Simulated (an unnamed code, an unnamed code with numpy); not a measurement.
# GaAs (2H polytype, cell built by hand): Seebeck coefficient, 900 K against p-type doping, fitted and tested on a withheld row

System: GaAs (2H polytype, cell built by hand), 2 Ga and 2 As in the cell, space group P6_3mc. Cell as run: a = 3.993, b = 3.993, c = 6.585 Å, angles 90.0, 90.0, 120.0°, 4 atoms. From the study “Band extrema and thermoelectric coefficients of GaAs (2H polytype, cell built by hand)”.

Method: DFT r2SCAN, scalar-relativistic, plane waves, PAW; PAW set soft_1 (unnamed code). Settings shared by all rows: cutoff 500 eV. Semilocal functionals usually give gaps that are too small, and light masses that are too light along with them. Spin–orbit coupling is left out, which can shift and split bands of the heavier elements. The cell was built by hand with ideal stacking and relaxed free-standing, without a substrate.

Boltzmann transport in rigid bands with a constant relaxation time, without phonon drag. Mean of the diagonal.

Results; the value marked ? is withheld:

```csv
p-type doping (cm⁻³),"Seebeck coefficient, 900 K (μV/K)"
1.000e17,52.9
1.000e18,607.1
3.000e18,533.6
1.000e19,433.0
3.000e19,?
1.000e20,243.0
3.000e20,165.0
1.000e21,100.5
```

What Seebeck coefficient, 900 K should the row at p-type doping = 3.000e19 cm⁻³ hold? Fit a suitable law to the other rows.

**Law.** For a non-degenerate semiconductor the Seebeck coefficient moves by (k/e) ln 10 = 198 μV/K for each decade of carriers, a straight line in log10 n. Only rows with |S| over 200 μV/K (a picked bound, near the onset of degeneracy) and past any maximum of |S| are used. In symbols, S = c0 + c1 log10 n, with Seebeck coefficient, 900 K in μV/K.

**Fit.** Least squares on 3 rows: the means are 19.159 for log10 n and 403.2 for the value; the sums about the means are Sxx = 1.19769 and Sxy = -228.399. So c1 = Sxy/Sxx = -190.7 and c0 = 403.2 − c1 × 19.159 = 4056.83.

```csv
p-type doping (cm⁻³),log10 n,computed,fit,computed − fit
3.000e18,18.477,533.6,533.27,0.33
1.000e19,19,433.0,433.53,-0.53
1.000e20,20,243.0,242.83,0.17
```

The slope is -191 μV/K a decade, 96 % of the non-degenerate 198.

**Prediction.** At p-type doping = 3.000e19 cm⁻³, log10 n = 19.477, so the law predicts 342.57 μV/K. The computed value is 340.4 μV/K, 2.17 below the prediction (0.6 % of it). The row lies between fitted rows, so this is an interpolation.

Measured cost of this study's runs, whether or not they are used above (unnamed code, r2SCAN, GaAs, 4 atoms, cutoff 500 eV), all on 4 threads of Intel Xeon Platinum 8259CL at 2.50GHz (Skylake/Cascade Lake), shared host:

| run | k-mesh | dense mesh | runs | wall time |
| --- | --- | --- | --- | --- |
| SCF | 6×6×4 | – | 1 | 8.7 s |
| cell relaxation | 9×9×4 | – | 2 | 21 to 29 s each |
| SCF, dense-mesh levels and bands, from a saved state | 9×9×4 | 18×18×8 | 1 | 22 s |
| SCF and states at listed k-points, from a saved state | 9×9×4 | – | 2 | 6 to 22 s each |

Each time is that of one step. Some steps read the files of earlier runs, which need not all be listed here.

[Launcher and loader lines and one remark on files are left out of these logs.]

[Logs are printed without paths, hosts, clocks, repeated set-up lines and the standing remarks that a program may print on its own settings, such as how far it seeks lower states.]

[Hosts, paths, dates, database ids (printed as entryN), source tags and the programs' standing remarks are cut or masked in the printed files.]
